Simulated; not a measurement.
**CuS in the rock-salt structure: does it carry moments?**

Several magnetic starts are tried on CuS in the rock-salt structure.

Calculated with an electronic-structure code; PBE with U = 4.8 eV on Cu d, ortho-atomic projectors; plane waves, U on orthogonalised atomic orbitals unless named otherwise, collinear spin, no spin–orbit coupling.

## Step 1: The structure

The structure is cubic, space group Fm-3m (No. 225). Conventional cell: a = 4.833 Å, b = 4.833 Å, c = 4.833 Å, α = 90.00°, β = 90.00°, γ = 90.00°. Cu has 6 S at 2.42 Å nearest. Nearest to S lie 6 Cu at 2.42 Å. rocksalt prototype, lattice guessed from radii. Farther neighbours and most contacts between anions are not listed.

Structure file:

```cif
data_structure
_symmetry_space_group_name_H-M 'P 1'
_symmetry_Int_Tables_number 1
_cell_length_a 3.4176
_cell_length_b 3.4176
_cell_length_c 3.4176
_cell_angle_alpha 60.000
_cell_angle_beta 60.000
_cell_angle_gamma 60.000
_cell_volume 28.22
loop_
_atom_site_label
_atom_site_type_symbol
_atom_site_fract_x
_atom_site_fract_y
_atom_site_fract_z
_atom_site_occupancy
Cu1 Cu 0.00000 0.00000 0.00000 1
S2 S 0.50000 0.50000 0.50000 1
```

This cell was built for the study (rocksalt prototype, lattice guessed from radii), not taken from an experiment; the compound need not form in this structure.

The cell was relaxed beforehand under PBEsol with U = 6 eV on Cu d, ortho-atomic projectors, from parallel moments.

## Step 2: Probe run

One run in the crystal's own cell, under PBE with U = 4.8 eV on Cu d, ortho-atomic projectors, shows which elements keep a moment. Transition or f elements with 0.3 μB or more enter the spin model; moments induced on other atoms do not.

File input.yaml:

```yaml
crystal:
  lattice:
    - [0.0, 2.41657951, 2.41657951]
    - [2.41657951, 0.0, 2.41657951]
    - [2.41657951, 2.41657951, 0.0]
  atoms:
    - { symbol: Cu, position: [0.0, 0.0, 0.0], spin: 1.0 }
    - { symbol: S, position: [0.5, 0.5, 0.5] }
magnetization:
  spin_polarized: true
kpoints:
  mp_grid: { grid: [9, 9, 9] }
hamiltonian:
  xc: pbe
  hubbard:
    sites: [{ species: Cu, l: d, u_eff: 4.8 }]
    projectors: ortho-atomic
scf:
  occupations: { method: fermi_dirac, width: 0.05 }
output:
  eigenvalues: true
```

Started as:

```sh
dft run input.yaml --threads 4 --pin off --max-ram 8192MiB --backend cpu --events-out ev --progress --plain --runs-dir out
```

Numbers of over 12 decimals in the logs are rounded to 6 here.

Log:

```text
Engine: dft, aarch64-unknown-linux-gnu
Pseudopotentials: kind: paw
Pseudopotential: Cu, paw, valence charge 19, recommended cutoff 420 eV (normal), Cu.paw
Pseudopotential: S, paw, valence charge 6, recommended cutoff 420 eV (normal), S.paw
Functional definition: PBE
  parameter kappa = 0.804
  parameter beta = 0.066725
  exchange = pbe_x(kappa = kappa, mu = beta*pi^2/3)
  correlation = pbe_c(beta = beta)
Crystal: 2 atoms, lattice volume = 28.225 Å³
Basis set: ecut = 420 eV, 537 PW (Γ)
Bands: 17, of which v1, the nominal top of the filled ones, is band 13 counted from 1 (12 counted from 0)
Symmetry: 48 space group operations
Space group: Fm-3m (ITA 225), of the structure as read, at distance tolerance 3.0e-5 Å
Magnetic group: BNS 225.116 (UNI 1618), of the structure as read, at distance tolerance 3.0e-5 Å
k-points: 35 of 729
Non-local potential: Cu, projectors of the file, l = 0: 3, l = 1: 2, l = 2: 3, l = 3: 1
Non-local potential: S, projectors of the file, l = 0: 2, l = 1: 2, l = 2: 2
PAW form: soft (Blöchl's): semilocal exchange-correlation on the pseudo side does not see the compensation charge
PAW one-centre angular grid: Cu, 590 points (default); XC on 64 Gauss nodes
PAW one-centre angular grid: S, 110 points (default); XC on 64 Gauss nodes
Initial density: superposition of atomic densities (chi_scale 0.1, normalization cell)
Starting moments: Σ|m| = 1 μB on 1 of 2 sites
Initial wavefunctions: pseudopotential atomic-orbital guess
Functional: x = pbe(κ = 0.804, μ = 0.219515), c = pbe(β = 0.066725)
SCF iter   1: F=—  HF=-7527.243825 eV  |F-HF|=—  |Δ(HF+E_count)|=         —  Δρ=1.31e-1 (↑1.31e-1 ↓2.72e-2)  dr2=5.35e0  dr2_m=8.09e-1  M=0.407 μB ∫|m|=0.420 μB  β_m=0.30  ethr=3.10e-3  ⟨swp⟩=4.7  Hψ=5676  notcnv=0
preconditioner: auto → Kerker (q_TF=auto, 2.674 Å⁻¹)  [metal: Δε(μ)=0.011 eV  Ē_g=11.209 eV  σ=0.050 eV  W_gap=0.06  n_scr=14 (ndim 8)  ℏωp=28.8 eV  f_vac=0.000  D(μ)=1.39/eV (n_scr^D=14)]
spin=Collinear: Kerker preconditioning applied to the charge; magnetization (m = ρ↑ − ρ↓) channel mixes plain (no charge-response kernel on spin).
SCF iter   2: F=—  HF=-7526.642933 eV  |F-HF|=—  |Δ(HF+E_count)|=   6.01e-1  Δρ=6.12e-2 (↑6.12e-2 ↓5.55e-2)  dr2=2.22e-1  dr2_m=8.41e-1  M=0.230 μB ∫|m|=0.242 μB  β_m=0.30  ethr=3.10e-3  ⟨swp⟩=2.4  Hψ=2737  notcnv=0
SCF iter   3: F=—  HF=-7526.596703 eV  |F-HF|=—  |Δ(HF+E_count)|=   4.62e-2  Δρ=5.28e-2 (↑5.28e-2 ↓3.50e-2)  dr2=2.30e-1  dr2_m=4.78e-1  M=0.199 μB ∫|m|=0.210 μB  β_m=0.30  ethr=8.89e-4  ⟨swp⟩=2.0  Hψ=2472  notcnv=0
SCF iter   4: F=—  HF=-7526.550298 eV  |F-HF|=—  |Δ(HF+E_count)|=   4.64e-2  Δρ=3.98e-2 (↑3.05e-2 ↓3.98e-2)  dr2=1.63e-2  dr2_m=3.17e-1  M=0.147 μB ∫|m|=0.157 μB  β_m=0.30  ethr=8.89e-4  ⟨swp⟩=2.1  Hψ=2000  notcnv=0
[...]
SCF iter  13: F=-7526.629506 eV  HF=-7526.629506 eV  |F-HF|=1.10e-8  |Δ(HF+E_count)|=   3.34e-7  Δρ=8.44e-6 (↑8.44e-6 ↓6.90e-6)  dr2=1.17e-8  dr2_m=1.02e-8  M=0.000 μB ∫|m|=0.000 μB  β_m=0.98  ethr=4.00e-10  ⟨swp⟩=1.6  Hψ=3254  notcnv=0
iter 14 did not close the SCF: its close was put off for a magnetic moment that had not settled (scf_convergence_deferred on its scf_iter line)
SCF iter  14: F=-7526.629506 eV  HF=-7526.629506 eV  |F-HF|=5.82e-11  |Δ(HF+E_count)|=   1.83e-8  Δρ=5.94e-7 (↑3.82e-7 ↓5.94e-7)  dr2=2.12e-11  dr2_m=5.76e-11  M=0.000 μB ∫|m|=0.000 μB  β_m=0.99  ethr=4.66e-11  ⟨swp⟩=1.0  Hψ=3243  notcnv=0
SCF iter  15: F=-7526.629506 eV  HF=-7526.629506 eV  |F-HF|=1.82e-12  |Δ(HF+E_count)|=  8.64e-11  Δρ=8.99e-8 (↑8.99e-8 ↓4.91e-8)  dr2=2.93e-12  dr2_m=7.09e-13  M=-0.000 μB ∫|m|=0.000 μB  ethr=1.00e-12  ⟨swp⟩=1.0  Hψ=2874  notcnv=0
SCF 1 converged in 15 iterations: F = -7526.629506 eV  dr2 = 2.93e-12
[...]
WARN: the starting moments were not kept: the SCF closed with an absolute magnetisation of 5.0e-7 μB, where they sum to 1 μB in size (1 site). That is at most 0.1 of that sum. Measured as dr2_m measures the in/out step, that magnetisation stands 2.4e-13 eV from none, at or under the dr2_threshold of 1.0e-7 eV: it is no larger than a step whose dr2_m would equal this threshold. The system may hold no moment; this SCF  [...]
SCF converged after 15 iterations
Magnetization: -0.0000 μB (12.5000 up, 12.5000 down)
Absolute magnetization: 0.0000 μB (∫|ρ↑−ρ↓|, with the PAW one-centre terms)
Spin contamination: 0.0000 ħ² per cell (⟨S²⟩ above its minimum at these occupations)
Per-site moments (μB) at R_I (Å): [(-2.9119686660771276e-7, 0.996839047875), (-1.8455439483811412e-8, 0.996839047875)]
Free energy (F): -7526.629506 eV
Harris-Foulkes:  -7526.629506 eV  (|F-HF|=1.82e-12)
Internal energy: -7526.620774 eV  (E = F + TS)
E sigma→0 (E₀):  -7526.625140 eV
Entropy (-TS):   -0.008732 eV (-4.366 meV/atom)
Fermi energy:    11.585812 eV
--- Per-component energies (eV) ---
  E_band       = -430.473389
  E_kinetic    = 407.563266
  E_local      = -5077.205392  (includes V_loc(G=0)·N_el)
  E_nonlocal   = 427.226900
  E_hartree    = 2252.804704
  E_xc         = -185.943308
  E_vxc        = -202.155976  (∫ρ·V_xc dr)
  E_hubbard    = 0.641618  (on-site DFT+U / exact-exchange correction)
  E_vhub       = -22.035714  (the Hubbard potential's part of the band-sum identity)
  E_paw        = -2270.099381  (= ΣΔE_a)
  E_vpaw       = -469.476040  (= ΣTr[D̂ρ^β])
  E_aug_tail   = 0.000282  (compensation charges beyond the density's cutoff)
  E_ewald      = -3081.609462
  E_smearing   = -0.008732  (= −TS)
  E_closure    = -0.000000  (closes the sum)
  Σ components = -7526.629506   (vs F -7526.629506, Δ=0.00e0)
--- Band table (eV; the first three rows and the last of 70) ---
  k-point 0 ↑: bands = [... 9 lower, 7.4658, 10.9815, 10.9815, 10.9815, 15.9766, 21.6119, 21.6119, 21.6119]
  k-point 1 ↑: bands = [... 9 lower, 7.3671, 10.1700, 11.1965, 11.1965, 16.7613, 20.8132, 21.6064, 21.6064]
  k-point 2 ↑: bands = [... 9 lower, 7.4412, 8.9649, 11.6939, 11.6939, 17.4524, 20.5491, 20.5871, 20.5871]
  k-point 34 ↓: bands = [... 9 lower, 8.1000, 8.6145, 8.7618, 9.6294, 16.9495, 19.8482, 20.2325, 21.7876]
Occupation matrices written to <dir>
```

Run time: 1.1 s. Hardware: 4 threads of Arm Neoverse V1, shared host; peak memory 0.29 GiB.

In the SCF lines HF is the Harris–Foulkes energy and dr2 the Hartree energy of the density residual, in eV; the loop may stop once dr2 is under the threshold and the program's other checks hold. Hψ counts applications of the Hamiltonian.

No atom keeps a moment above 0.05 μB.

The run ends non-magnetic; no element reaches 0.3 μB.

## Step 3: Parallel start

The parallel start is run again with a narrower occupation width, which is kinder to small moments.

input.yaml: that of step 2 with these lines changed.

```diff
@@ -18,3 +18,3 @@
 scf:
-  occupations: { method: fermi_dirac, width: 0.05 }
+  occupations: { method: fermi_dirac, width: 0.04 }
 output:
```

Log:

```text
[...]
Crystal: 2 atoms, lattice volume = 28.225 Å³
Basis set: ecut = 420 eV, 537 PW (Γ)
Bands: 17, of which v1, the nominal top of the filled ones, is band 13 counted from 1 (12 counted from 0)
[... 1 set-up line left out ...]
[...]
k-points: 35 of 729
[...]
Starting moments: Σ|m| = 1 μB on 1 of 2 sites
[...]
SCF iter   1: F=—  HF=-7527.241763 eV  |F-HF|=—  |Δ(HF+E_count)|=         —  Δρ=1.31e-1 (↑1.31e-1 ↓2.72e-2)  dr2=5.36e0  dr2_m=8.10e-1  M=0.407 μB ∫|m|=0.419 μB  β_m=0.30  ethr=3.10e-3  ⟨swp⟩=4.5  Hψ=5684  notcnv=0
[...]
SCF iter  15: F=-7526.627915 eV  HF=-7526.627915 eV  |F-HF|=4.55e-12  |Δ(HF+E_count)|=  6.18e-11  Δρ=9.39e-8 (↑9.39e-8 ↓5.60e-8)  dr2=1.30e-12  dr2_m=1.25e-12  M=-0.000 μB ∫|m|=0.000 μB  ethr=1.00e-12  ⟨swp⟩=1.0  Hψ=2773  notcnv=0
SCF 1 converged in 15 iterations: F = -7526.627915 eV  dr2 = 1.30e-12
[...]
SCF converged after 15 iterations
Magnetization: -0.0000 μB (12.5000 up, 12.5000 down)
Absolute magnetization: 0.0000 μB (∫|ρ↑−ρ↓|, with the PAW one-centre terms)
[...]
Per-site moments (μB) at R_I (Å): [(-4.3700080641076394e-7, 0.996839047875), (-1.954297726993453e-7, 0.996839047875)]
Free energy (F): -7526.627915 eV
[...]
Internal energy: -7526.622144 eV  (E = F + TS)
E sigma→0 (E₀):  -7526.625029 eV
Entropy (-TS):   -0.005771 eV (-2.886 meV/atom)
Fermi energy:    11.590858 eV
[...]
--- Band table (eV; the first three rows and the last of 70) ---
  k-point 0 ↑: bands = [... 9 lower, 7.4654, 10.9815, 10.9815, 10.9815, 15.9766, 21.6118, 21.6118, 21.6118]
  k-point 1 ↑: bands = [... 9 lower, 7.3667, 10.1700, 11.1965, 11.1965, 16.7613, 20.8132, 21.6064, 21.6064]
  k-point 2 ↑: bands = [... 9 lower, 7.4408, 8.9648, 11.6938, 11.6938, 17.4524, 20.5491, 20.5871, 20.5871]
  k-point 34 ↓: bands = [... 9 lower, 8.0997, 8.6143, 8.7614, 9.6292, 16.9494, 19.8482, 20.2325, 21.7876]
Occupation matrices written to <dir>
```

Run time: 0.98 s. Hardware: 4 threads; peak memory 0.29 GiB; 3.2 s of CPU time.

No atom keeps a moment above 0.05 μB.

The run ends non-magnetic.

## Step 4: Compensated q=(0,1/2,1/2) +− start

Some crystals lose a parallel moment but keep an opposed one, so this pattern is tried.

input.yaml, the sections that differ from step 3:

```yaml
crystal:
  lattice:
    - [0.0, 2.41657951, 2.41657951]
    - [4.83315902, 0.0, 4.83315902]
    - [4.83315902, 2.41657951, 2.41657951]
  atoms:
    - { symbol: Cu, position: [0.0, 0.0, 0.0], spin: 1.0 }
    - { symbol: Cu, position: [0.0, 0.5, 0.0], spin: -1.0 }
    - { symbol: S, position: [0.5, 0.0, 0.5] }
    - { symbol: S, position: [0.5, 0.5, 0.5] }
output:
  eigenvalues: true
  write_density: true
  write_potential: true
  elf: true
  volumetric_format: npy
# magnetization, kpoints, hamiltonian, scf: as in step 3
```

Log:

```text
[...]
k-point 1 ↑: bands = [... 21 lower, 9.1870, 9.4094, 10.1695, 11.1944, 11.1977, 13.9717, 16.7608, 18.4358, ... 3 higher]
  k-point 2 ↑: bands = [... 21 lower, 8.9655, 9.9946, 10.4448, 11.6923, 11.6952, 15.3319, 17.4519, 19.2186, ... 3 higher]
  k-point 74 ↓: bands = [... 21 lower, 8.6154, 8.7638, 8.8288, 9.6303, 9.7024, 16.8245, 16.9496, 19.7889, ... 3 higher]
Occupation matrices written to <dir>
[key lines of the parts left out:]
SCF converged after 15 iterations
Magnetization: 0.0000 μB (25.0000 up, 25.0000 down)
Free energy (F): -15053.257007 eV
Fermi energy:    11.523817 eV
```

It took 3.9 s on 4 threads; peak memory 0.51 GiB; 14 s of CPU time.

No atom keeps a moment above 0.05 μB.

The run ends non-magnetic.

## Step 5: Compensated q=(0,0,1/2) +− start

Some crystals lose a parallel moment but keep an opposed one, so this pattern is tried.

This run holds the same structure in another cell (b 6.835 → 3.418 Å, c 5.919 → 6.835 Å, α 30.0 → 60.0°, β 54.7 → 60.0°).

input.yaml, the sections that differ from step 4:

```yaml
crystal:
  lattice:
    - [0.0, 2.41657951, 2.41657951]
    - [2.41657951, 0.0, 2.41657951]
    - [4.83315902, 4.83315902, 0.0]
  atoms:
    - { symbol: Cu, position: [0.0, 0.0, 0.0], spin: 1.0 }
    - { symbol: Cu, position: [0.0, 0.0, 0.5], spin: -1.0 }
    - { symbol: S, position: [0.5, 0.5, 0.25] }
    - { symbol: S, position: [0.5, 0.5, 0.75] }
kpoints:
  mp_grid: { grid: [10, 10, 5] }
output:
  eigenvalues: true
# magnetization, hamiltonian, scf: as in step 4
```

Log:

```text
[...]
Crystal: 4 atoms, lattice volume = 56.450 Å³
Basis set: ecut = 420 eV, 1105 PW (Γ)
Bands: 32, of which v1, the nominal top of the filled ones, is band 25 counted from 1 (24 counted from 0)
Symmetry: 12 space group operations
[...]
k-points: 58 of 500
[...]
Starting moments: Σ|m| = 2 μB on 2 of 4 sites
[...]
k-point 1 ↑: bands = [... 21 lower, 10.2978, 11.1568, 11.1568, 12.4894, 12.4894, 16.4695, 16.6404, 18.6117, ... 3 higher]
  k-point 2 ↑: bands = [... 21 lower, 9.1602, 11.5830, 11.5830, 12.0789, 12.0789, 17.0777, 17.4443, 19.5828, ... 3 higher]
  k-point 57 ↓: bands = [... 21 lower, 8.8972, 8.9315, 9.1148, 9.7852, 11.7679, 16.3938, 17.1260, 19.3694, ... 3 higher]
Occupation matrices written to <dir>
[key lines of the parts left out:]
SCF converged after 14 iterations
Magnetization: 0.0000 μB (25.0000 up, 25.0000 down)
Free energy (F): -15053.285507 eV
Fermi energy:    11.602606 eV
```

It took 2.3 s on 4 threads; peak memory 0.47 GiB; 8.4 s of CPU time.

No atom keeps a moment above 0.05 μB.

The run ends non-magnetic.

## Step 6: Results

| Property | Result |
| --- | --- |
| start “parallel +” | non-magnetic |
| start “compensated q=(0,1/2,1/2) +−” | non-magnetic |
| start “compensated q=(0,0,1/2) +−” | non-magnetic |

What this shows: CuS in the rock-salt structure keeps no moment at this level from any start that finished. In an undistorted cell degenerate orbitals stay equally filled, which can quench a moment that a distorted cell would keep. The cell was built from a prototype and relaxed; a distortion that needs a larger cell, or another structure that the compound may prefer, is not captured.

[Logs and program files are shortened in this print: banners, set-up blocks, solver, clock and traceback lines can be left out without a mark of their own.]

[Logs are printed without paths, hosts, clocks, repeated set-up lines and the standing remarks that a program may print on its own settings, such as how far it seeks lower states.]

[Hosts, paths, dates, database ids (printed as entryN), source tags and the programs' standing remarks are cut or masked in the printed files.]

[Where a cell is said to come from a database of computed structures, the database is the Materials Project.]
